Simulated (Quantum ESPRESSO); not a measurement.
# Voltage at the next charge: 1T-TaS2, 1 layer against an electrode

How the rows were computed: Quantum ESPRESSO 7.5, PBEsol, GBRV ultrasoft; ESM with bc3, a metal electrode 5.21 Å above the top atoms; cell area 9.901 Å²; ions fixed. V is the potential energy of an electron at the electrode over the slab's Fermi level, divided by e, so that it equals the work function at zero charge; positive charge removes electrons.

```
charge (e a cell)  V (V)
                0  5.132
           0.0145  6.267
            0.029  7.408
```

**Question.** What is V at a charge of 0.058 e, and what capacitance do the rows imply?

By hand: The last two rows give dV/dq = (7.408 − 6.267)/(0.029 − 0.0145) = 78.7 V/e, so C = 1602/(9.901 × 78.7) = 2.06 µF/cm², an effective gap of 8.854/2.06 = 4.31 Å. At constant C, V = 7.408 + 78.7 × 0.029 = 9.69 V.

What the calculation gave: V = 9.707 V; the estimate misses by −0.02 V, 0.8 % of the step. Over the three intervals C goes 2.07, 2.06 and 2.04 µF/cm².

Caveats: Vacuum fills the gap; a dielectric or electrolyte would change C. The slab is thin.

Measured cost of this study's runs, whether or not they are used above (Quantum ESPRESSO's pw.x, SCF, PBEsol, TaS2, 3 atoms, k-mesh 30×30×1, cutoff 40 Ry): 4 runs, 2.3 to 2.6 min each, on 4 MPI ranks of Arm Neoverse V1, shared host.

[Logs are printed without paths, hosts, clocks, repeated set-up lines and the standing remarks that a program may print on its own settings, such as how far it seeks lower states.]
